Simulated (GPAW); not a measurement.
# Settings that the conductance of a Rh chain with one N atom in line needs, part 2 of 3

Aim: the cheapest settings that leave the conductance of a Rh chain with one N atom in line unchanged.

GPAW 26.7.0; GPAW LCAO, PAW setups; Landauer transmission from Green's functions with principal layers (ASE), zero bias.

So far, transmission at the Fermi level (one spin): 2.90 in steps 2, 3, 4 and 5.

## Step 6: Varying the lead periods between scatterer and principal layer, 23 atoms: buffer = 6

System of this step: Rh chain with one N atom in line. The cell holds 23 atoms: 22 Rh and 1 N. Its edges and angles: a = 9.000 Å, b = 9.000 Å, c = 51.783 Å, α = 90.0°, β = 90.0°, γ = 90.0°. Regions: left lead, 11 atoms (11 Rh); channel, 1 atom (1 N); right lead, 11 atoms (11 Rh). Vacuum lies along a and b. The structure is stacked along c, and the current runs across the ab planes.

File run.py:

```python
import json
import numpy as np
from ase import Atoms
from ase.transport.calculators import TransportCalculator
from gpaw import GPAW, FermiDirac
from gpaw.lcao.tools import get_lcao_hamiltonian
from scipy.linalg import eigh

# The junction with lead layers at both ends, along the third cell vector
device = Atoms(
    ['Rh', 'Rh', 'Rh', 'Rh', 'Rh', 'Rh', 'Rh', 'Rh', 'Rh', 'Rh', 'Rh', 'N', 'Rh', 'Rh', 'Rh', 'Rh', 'Rh', 'Rh', 'Rh', 'Rh', 'Rh', 'Rh', 'Rh'],
    positions=[
        [4.50000, 4.50000, 1.15000],
        [4.50000, 4.50000, 3.45000],
        [4.50000, 4.50000, 5.75000],
        [4.50000, 4.50000, 8.05000],
        [4.50000, 4.50000, 10.35000],
        [4.50000, 4.50000, 12.65000],
        [4.50000, 4.50000, 14.95000],
        [4.50000, 4.50000, 17.25000],
        [4.50000, 4.50000, 19.55000],
        [4.50000, 4.50000, 21.85000],
        [4.50000, 4.50000, 24.15000],
        [4.50000, 4.50000, 25.89160],
        [4.50000, 4.50000, 27.63320],
        [4.50000, 4.50000, 29.93320],
        [4.50000, 4.50000, 32.23320],
        [4.50000, 4.50000, 34.53320],
        [4.50000, 4.50000, 36.83320],
        [4.50000, 4.50000, 39.13320],
        [4.50000, 4.50000, 41.43320],
        [4.50000, 4.50000, 43.73320],
        [4.50000, 4.50000, 46.03320],
        [4.50000, 4.50000, 48.33320],
        [4.50000, 4.50000, 50.63320]],
    cell=[[9.0, 0.0, 0.0], [0.0, 9.0, 0.0], [0.0, 0.0, 51.7832]],
    pbc=True)

# One principal layer of the lead: the first 5 atoms of the device
lead = Atoms(
    ['Rh', 'Rh', 'Rh', 'Rh', 'Rh'],
    positions=[
        [4.50000, 4.50000, 1.15000],
        [4.50000, 4.50000, 3.45000],
        [4.50000, 4.50000, 5.75000],
        [4.50000, 4.50000, 8.05000],
        [4.50000, 4.50000, 10.35000]],
    cell=[[9.0, 0.0, 0.0], [0.0, 9.0, 0.0], [0.0, 0.0, 11.5]],
    pbc=True)

settings = dict(mode='lcao', basis='dzp', xc='PBE', h=0.18,
                occupations=FermiDirac(0.1), maxiter=250,
                mixer=dict(beta=0.1, nmaxold=8, weight=100.0),
                convergence=dict(density=0.0001))
energies = np.arange(-2, 2 + 1e-9, 0.05)
eta = 0.0001
n1, n2 = 1, 1
# k and -k transmit alike, so half of the mesh across the current serves
mesh = [(i, j) for i in range(n1) for j in range(n2) if (i, j) <= (-i % n1, -j % n2)]
weights = np.array([1 if (i, j) == (-i % n1, -j % n2) else 2 for i, j in mesh]) / (n1 * n2)

# [... helper functions left out ...]
fermi_lead = ground_state(lead, (1, 1, 10), 'lead.txt')
fermi_device = ground_state(device, (1, 1, 2), 'device.txt')
# [... loop over the mesh left out, but for ...]
        # Shift the lead onto the potential of the device's first layer
        shift = ((H[:, 0, 0] - H0[:, 0, 0]) / S0[0, 0]).real.mean()
# [...]
kT = 8.617333e-5 * 300
bias = [0.1, 0.2, 0.5, 1.0, 1.5, 2.0]
# [... integrals and printing left out ...]
```

Launch:

```sh
$ OMP_NUM_THREADS=1 OPENBLAS_NUM_THREADS=2 python run.py
```

Log:

```text
basis functions: device 607, principal layer 135
Fermi level: lead -3.7261 eV, device -3.7365 eV; lead shifted by -0.0006 eV
largest coupling past the next layer 2.07e-04 eV, largest misfit of the first layer 0.007 eV
  E-E_F (eV)   T (one spin)  [channel counts left out]
    -2.000    2.6565e+00
    -1.950    2.6681e+00
    -1.900    2.6804e+00
[...]
1.950    5.8085e-01
     2.000    5.5981e-01
conductance at 300 K: 2.8997 G0 a cell; thermopower 0.745 uV/K
current from the zero-bias T(E) at 0.1 V: 22.468 uA
current from the zero-bias T(E) at 0.2 V: 44.937 uA
current from the zero-bias T(E) at 0.5 V: 112.04 uA
current from the zero-bias T(E) at 1.0 V: 221.31 uA
current from the zero-bias T(E) at 1.5 V: 324.4 uA
current from the zero-bias T(E) at 2.0 V: 411.84 uA
```

It took 22 min on 2 threads of Intel Xeon Platinum 8259CL at 2.50GHz (Skylake/Cascade Lake), shared host; peak memory 3 GiB.

One spin. Table of transmission, zone mean by energy, zero at the Fermi level:

```tsv
energy (eV)	transmission, zone mean
-2.00	2.66
-1.90	2.68
-1.80	2.71
-1.70	2.73
-1.55	2.78
-1.45	2.81
-1.35	2.84
-1.25	2.88
-1.15	2.91
-1.05	2.94
-0.95	3.10
-0.90	2.95
-0.80	2.98
-0.70	2.96
-0.60	2.96
-0.50	2.96
-0.40	2.95
-0.25	2.94
-0.15	2.94
-0.05	2.91
0.00	2.90
0.05	2.89
0.15	2.85
0.25	2.80
0.40	2.68
0.50	2.57
0.60	2.43
0.70	2.23
0.80	1.93
0.90	1.24
1.05	0.891
1.15	0.895
1.25	0.988
1.35	0.987
1.45	0.924
1.55	0.841
1.70	0.722
1.80	0.658
1.90	0.604
2.00	0.560
```

The conductance equals that of the base run to 0.2 %. Couplings past the next layer reach 2.1e-4 eV, small enough to drop; the matrix elements of the cell's first layer differ from the bulk lead's by up to 0.0067 eV. That layer keeps its own values in the calculation, and only beyond it is the lead taken as perfect.

## Step 7: Convergence in the lead periods between scatterer and principal layer

The runs and the base run on one axis.

This step: convergence of the conductance (GPAW 26.7.0).

The conductance stays at 2.90 G₀ for lead periods between scatterer and principal layer from 0 to 6.

## Step 8: Varying the grid spacing

The real-space grid carries density and potential; a coarse one breaks translation symmetry along the lead and scatters electrons that should pass.

This step: GPAW LCAO, PAW setups; Landauer transmission from Green's functions with principal layers (ASE), zero bias (GPAW 26.7.0).

System of this step: Rh chain with one N atom in line. The cell holds 15 atoms: 14 Rh and 1 N. Its edges and angles: a = 9.000 Å, b = 9.000 Å, c = 33.383 Å, α = 90.0°, β = 90.0°, γ = 90.0°. Regions: left lead, 7 atoms (7 Rh); channel, 1 atom (1 N); right lead, 7 atoms (7 Rh). Vacuum lies along a and b. The structure is stacked along c, and the current runs across the ab planes.

Edit run.py of step 6 so:

```diff
@@ -10,3 +10,3 @@
 device = Atoms(
-    ['Rh', 'Rh', 'Rh', 'Rh', 'Rh', 'Rh', 'Rh', 'Rh', 'Rh', 'Rh', 'Rh', 'N', 'Rh', 'Rh', 'Rh', 'Rh', 'Rh', 'Rh', 'Rh', 'Rh', 'Rh', 'Rh', 'Rh'],
+    ['Rh', 'Rh', 'Rh', 'Rh', 'Rh', 'Rh', 'Rh', 'N', 'Rh', 'Rh', 'Rh', 'Rh', 'Rh', 'Rh', 'Rh'],
     positions=[
@@ -19,19 +19,11 @@
         [4.50000, 4.50000, 14.95000],
-        [4.50000, 4.50000, 17.25000],
-        [4.50000, 4.50000, 19.55000],
-        [4.50000, 4.50000, 21.85000],
-        [4.50000, 4.50000, 24.15000],
-        [4.50000, 4.50000, 25.89160],
+        [4.50000, 4.50000, 16.69160],
+        [4.50000, 4.50000, 18.43320],
+        [4.50000, 4.50000, 20.73320],
+        [4.50000, 4.50000, 23.03320],
+        [4.50000, 4.50000, 25.33320],
         [4.50000, 4.50000, 27.63320],
         [4.50000, 4.50000, 29.93320],
-        [4.50000, 4.50000, 32.23320],
-        [4.50000, 4.50000, 34.53320],
-        [4.50000, 4.50000, 36.83320],
-        [4.50000, 4.50000, 39.13320],
-        [4.50000, 4.50000, 41.43320],
-        [4.50000, 4.50000, 43.73320],
-        [4.50000, 4.50000, 46.03320],
-        [4.50000, 4.50000, 48.33320],
-        [4.50000, 4.50000, 50.63320]],
-    cell=[[9.0, 0.0, 0.0], [0.0, 9.0, 0.0], [0.0, 0.0, 51.7832]],
+        [4.50000, 4.50000, 32.23320]],
+    cell=[[9.0, 0.0, 0.0], [0.0, 9.0, 0.0], [0.0, 0.0, 33.3832]],
     pbc=True)
@@ -50,3 +42,3 @@
 
-settings = dict(mode='lcao', basis='dzp', xc='PBE', h=0.18,
+settings = dict(mode='lcao', basis='dzp', xc='PBE', h=0.3,
                 occupations=FermiDirac(0.1), maxiter=250,
@@ -63,3 +55,3 @@
 fermi_lead = ground_state(lead, (1, 1, 10), 'lead.txt')
-fermi_device = ground_state(device, (1, 1, 2), 'device.txt')
+fermi_device = ground_state(device, (1, 1, 3), 'device.txt')
 # [... loop over the mesh left out, but for ...]
```

Log:

```text
basis functions: device 391, principal layer 135
Fermi level: lead -3.7332 eV, device -3.7479 eV; lead shifted by -0.0022 eV
largest coupling past the next layer 2.07e-04 eV, largest misfit of the first layer 0.151 eV
  E-E_F (eV)   T (one spin)  [channel counts left out]
    -2.000    2.6438e+00
    -1.950    2.6552e+00
    -1.900    2.6671e+00
    -1.850    2.6796e+00
    -1.800    2.6926e+00
    -1.750    2.7060e+00
    -1.700    2.7198e+00
    -1.650    2.7340e+00
    -1.600    2.7485e+00
    -1.550    2.7633e+00
    -1.500    2.7784e+00
    -1.450    2.7937e+00
    -1.400    2.8093e+00
    -1.350    2.8251e+00
    -1.300    2.8410e+00
    -1.250    2.8569e+00
[...]
1.650    6.8380e-01
     1.700    6.4773e-01
     1.750    6.1532e-01
     1.800    5.8630e-01
     1.850    5.6038e-01
     1.900    5.3723e-01
     1.950    5.1655e-01
     2.000    4.9804e-01
conductance at 300 K: 2.882 G0 a cell; thermopower 0.8262 uV/K
current from the zero-bias T(E) at 0.1 V: 22.331 uA
current from the zero-bias T(E) at 0.2 V: 44.665 uA
current from the zero-bias T(E) at 0.5 V: 111.36 uA
current from the zero-bias T(E) at 1.0 V: 219.87 uA
current from the zero-bias T(E) at 1.5 V: 322 uA
current from the zero-bias T(E) at 2.0 V: 410.26 uA
```

Elapsed: 2.8 min, on 2 threads; peak memory 0.65 GiB.

This step gave:

| Property | Result |
| --- | --- |
| conductance | 2.882 G₀ |
| largest misfit of the first principal layer | 0.1513 eV |
| shift that aligns the lead | -0.002234 eV |
| basis functions of the junction | 391 |
| transmission at the Fermi level (one spin) | 2.881 |

One spin. The transmission, zone mean by energy, zero at the Fermi level:

```tsv
energy (eV)	transmission, zone mean
-2.00	2.64
-1.90	2.67
-1.80	2.69
-1.70	2.72
-1.55	2.76
-1.45	2.79
-1.35	2.83
-1.25	2.86
-1.15	2.89
-1.05	2.92
-0.95	3.31
-0.90	2.94
-0.80	2.96
-0.70	2.94
-0.60	2.94
-0.50	2.95
-0.40	2.93
-0.25	2.93
-0.15	2.93
-0.05	2.90
0.00	2.88
0.05	2.87
0.15	2.83
0.25	2.77
0.40	2.65
0.50	2.54
0.60	2.39
0.70	2.20
0.80	1.92
0.90	1.27
1.05	0.985
1.15	0.951
1.25	0.998
1.35	0.951
1.45	0.862
1.55	0.767
1.70	0.648
1.80	0.586
1.90	0.537
2.00	0.498
```

Not self-consistent under bias; the bias window is split evenly. Current through one cell, from the zero-bias transmission against bias:

```tsv
bias (V)	current through one cell, from the zero-bias transmission (μA)
0.100	22.3
0.200	44.7
0.500	111
1.000	220
1.500	322
2.000	410
```

The conductance, 2.88 G₀, lies 0.6 % below that of the base run.

## Step 9: Varying the grid spacing

Edit run.py of step 8 so:

```diff
@@ -42,3 +42,3 @@
 
-settings = dict(mode='lcao', basis='dzp', xc='PBE', h=0.3,
+settings = dict(mode='lcao', basis='dzp', xc='PBE', h=0.26,
                 occupations=FermiDirac(0.1), maxiter=250,
```

Log:

```text
basis functions: device 391, principal layer 135
Fermi level: lead -3.7281 eV, device -3.7428 eV; lead shifted by -0.0010 eV
largest coupling past the next layer 2.07e-04 eV, largest misfit of the first layer 0.146 eV
  E-E_F (eV)   T (one spin)  [channel counts left out]
    -2.000    2.6506e+00
    -1.950    2.6621e+00
    -1.900    2.6743e+00
    -1.850    2.6871e+00
    -1.800    2.7005e+00
    -1.750    2.7144e+00
    -1.700    2.7288e+00
    -1.650    2.7436e+00
    -1.600    2.7589e+00
    -1.550    2.7744e+00
    -1.500    2.7903e+00
    -1.450    2.8064e+00
    -1.400    2.8228e+00
    -1.350    2.8395e+00
    -1.300    2.8562e+00
    -1.250    2.8729e+00
[...]
1.650    7.5136e-01
     1.700    7.1349e-01
     1.750    6.7874e-01
     1.800    6.4712e-01
     1.850    6.1852e-01
     1.900    5.9273e-01
     1.950    5.6950e-01
     2.000    5.4858e-01
conductance at 300 K: 2.9012 G0 a cell; thermopower 0.7843 uV/K
current from the zero-bias T(E) at 0.1 V: 22.48 uA
current from the zero-bias T(E) at 0.2 V: 44.965 uA
current from the zero-bias T(E) at 0.5 V: 112.14 uA
current from the zero-bias T(E) at 1.0 V: 221.57 uA
current from the zero-bias T(E) at 1.5 V: 324.75 uA
current from the zero-bias T(E) at 2.0 V: 412.78 uA
```

Elapsed: 4.5 min, on 2 threads; peak memory 0.9 GiB.

Numbers from this step:

```yaml
conductance: 2.901 G₀
largest_misfit_of_the_first_principal_layer: 0.1463 eV
shift_that_aligns_the_lead: -0.001011 eV
transmission_at_the_fermi_level_one_spin: 2.900
```

One spin. Transmission, zone mean against energy, zero at the Fermi level:

```tsv
energy (eV)	transmission, zone mean
-2.000	2.65
-1.800	2.70
-1.600	2.76
-1.400	2.82
-1.200	2.89
-1.000	2.95
-0.950	3.20
-0.800	2.98
-0.600	2.96
-0.400	2.95
-0.200	2.95
0.000	2.90
0.200	2.83
0.400	2.68
0.600	2.43
0.800	1.94
1.000	1.08
1.200	0.959
1.400	0.950
1.600	0.792
1.800	0.647
2.000	0.549
```

Not self-consistent under bias; the bias window is split evenly. The current through one cell, from the zero-bias transmission by bias:

```tsv
bias (V)	current through one cell, from the zero-bias transmission (μA)
0.100	22.5
0.200	45.0
0.500	112
1.000	222
1.500	325
2.000	413
```

The conductance equals that of the base run to 0.2 %.

## Step 10: Varying the grid spacing

Edit run.py of step 9 so:

```diff
@@ -42,3 +42,3 @@
 
-settings = dict(mode='lcao', basis='dzp', xc='PBE', h=0.26,
+settings = dict(mode='lcao', basis='dzp', xc='PBE', h=0.22,
                 occupations=FermiDirac(0.1), maxiter=250,
```

Log:

```text
basis functions: device 391, principal layer 135
Fermi level: lead -3.7267 eV, device -3.7413 eV; lead shifted by -0.0009 eV
largest coupling past the next layer 2.07e-04 eV, largest misfit of the first layer 0.146 eV
  E-E_F (eV)   T (one spin)  [channel counts left out]
    -2.000    2.6557e+00
    -1.950    2.6672e+00
    -1.900    2.6794e+00
[...]
1.950    5.7818e-01
     2.000    5.5711e-01
conductance at 300 K: 2.8991 G0 a cell; thermopower 0.7883 uV/K
current from the zero-bias T(E) at 0.1 V: 22.464 uA
current from the zero-bias T(E) at 0.2 V: 44.932 uA
current from the zero-bias T(E) at 0.5 V: 112.06 uA
current from the zero-bias T(E) at 1.0 V: 221.47 uA
current from the zero-bias T(E) at 1.5 V: 324.58 uA
current from the zero-bias T(E) at 2.0 V: 412.25 uA
```

It took 6 min on 2 threads; peak memory 1.1 GiB.

The conductance equals that of the base run to 0.2 %.

## Step 11: Grid spacing: h = 0.16

Edit run.py of step 10 so:

```diff
@@ -42,3 +42,3 @@
 
-settings = dict(mode='lcao', basis='dzp', xc='PBE', h=0.22,
+settings = dict(mode='lcao', basis='dzp', xc='PBE', h=0.16,
                 occupations=FermiDirac(0.1), maxiter=250,
```

Log:

```text
basis functions: device 391, principal layer 135
Fermi level: lead -3.7260 eV, device -3.7403 eV; lead shifted by -0.0011 eV
largest coupling past the next layer 2.07e-04 eV, largest misfit of the first layer 0.146 eV
  E-E_F (eV)   T (one spin)  [channel counts left out]
    -2.000    2.6553e+00
    -1.950    2.6668e+00
    -1.900    2.6790e+00
[...]
1.950    5.7777e-01
     2.000    5.5664e-01
conductance at 300 K: 2.8998 G0 a cell; thermopower 0.7816 uV/K
current from the zero-bias T(E) at 0.1 V: 22.469 uA
current from the zero-bias T(E) at 0.2 V: 44.942 uA
current from the zero-bias T(E) at 0.5 V: 112.08 uA
current from the zero-bias T(E) at 1.0 V: 221.49 uA
current from the zero-bias T(E) at 1.5 V: 324.57 uA
current from the zero-bias T(E) at 2.0 V: 412.16 uA
```

It took 14 min on 2 threads; peak memory 2.6 GiB.

The conductance equals that of the base run to 0.2 %.

## Step 12: Varying the grid spacing

Edit run.py of step 11 so:

```diff
@@ -42,3 +42,3 @@
 
-settings = dict(mode='lcao', basis='dzp', xc='PBE', h=0.16,
+settings = dict(mode='lcao', basis='dzp', xc='PBE', h=0.14,
                 occupations=FermiDirac(0.1), maxiter=250,
```

Log:

```text
basis functions: device 391, principal layer 135
Fermi level: lead -3.7260 eV, device -3.7402 eV; lead shifted by -0.0013 eV
largest coupling past the next layer 2.07e-04 eV, largest misfit of the first layer 0.145 eV
  E-E_F (eV)   T (one spin)  [channel counts left out]
    -2.000    2.6554e+00
    -1.950    2.6669e+00
    -1.900    2.6791e+00
[...]
1.950    5.7746e-01
     2.000    5.5635e-01
conductance at 300 K: 2.9 G0 a cell; thermopower 0.7837 uV/K
current from the zero-bias T(E) at 0.1 V: 22.47 uA
current from the zero-bias T(E) at 0.2 V: 44.944 uA
current from the zero-bias T(E) at 0.5 V: 112.09 uA
current from the zero-bias T(E) at 1.0 V: 221.48 uA
current from the zero-bias T(E) at 1.5 V: 324.54 uA
current from the zero-bias T(E) at 2.0 V: 412.14 uA
```

Run time: 20 min. Hardware: 2 threads; peak memory 3.8 GiB.

The conductance equals that of the base run to 0.2 %.

## Step 13: Convergence in the grid spacing

The runs and the base run on one axis.

This step: convergence of the conductance (GPAW 26.7.0).

Table of conductance by grid spacing:

```tsv
grid spacing (Å)	conductance (G₀)
0.1400	2.90
0.1600	2.90
0.1800	2.90
0.2200	2.90
0.2600	2.90
0.3000	2.88
```

## Step 14: Varying the periods in a principal layer

A principal layer must be long enough that orbitals couple only to the neighbouring layers.

This step: GPAW LCAO, PAW setups; Landauer transmission from Green's functions with principal layers (ASE), zero bias (GPAW 26.7.0).

Edit run.py of step 12 so:

```diff
@@ -30,5 +30,5 @@
 
-# One principal layer of the lead: the first 5 atoms of the device
+# One principal layer of the lead: the first 3 atoms of the device
 lead = Atoms(
-    ['Rh', 'Rh', 'Rh', 'Rh', 'Rh'],
+    ['Rh', 'Rh', 'Rh'],
     positions=[
@@ -36,9 +36,7 @@
         [4.50000, 4.50000, 3.45000],
-        [4.50000, 4.50000, 5.75000],
-        [4.50000, 4.50000, 8.05000],
-        [4.50000, 4.50000, 10.35000]],
-    cell=[[9.0, 0.0, 0.0], [0.0, 9.0, 0.0], [0.0, 0.0, 11.5]],
+        [4.50000, 4.50000, 5.75000]],
+    cell=[[9.0, 0.0, 0.0], [0.0, 9.0, 0.0], [0.0, 0.0, 6.9]],
     pbc=True)
 
-settings = dict(mode='lcao', basis='dzp', xc='PBE', h=0.14,
+settings = dict(mode='lcao', basis='dzp', xc='PBE', h=0.18,
                 occupations=FermiDirac(0.1), maxiter=250,
@@ -54,3 +52,3 @@
 # [... helper functions left out ...]
-fermi_lead = ground_state(lead, (1, 1, 10), 'lead.txt')
+fermi_lead = ground_state(lead, (1, 1, 16), 'lead.txt')
 fermi_device = ground_state(device, (1, 1, 3), 'device.txt')
```

Log:

```text
LinAlgError: The leading minor of order 26 of B is not positive definite. The factorization of B could not be completed and no eigenvalues or eigenvectors were computed.
```

The job ended after 7.7 min (2 threads; peak memory 2 GiB).

The run ended with an error.

The program's message: “LinAlgError: The leading minor of order 26 of B is not positive definite. The factorization of B could not be completed and no eigenvalues or eigenvectors were computed.”

(Continued in part 3 of 3.)

[Logs are printed without paths, hosts, clocks, repeated set-up lines and the standing remarks that a program may print on its own settings, such as how far it seeks lower states.]

[Hosts, paths, dates, database ids (printed as entryN), source tags and the programs' standing remarks are cut or masked in the printed files.]
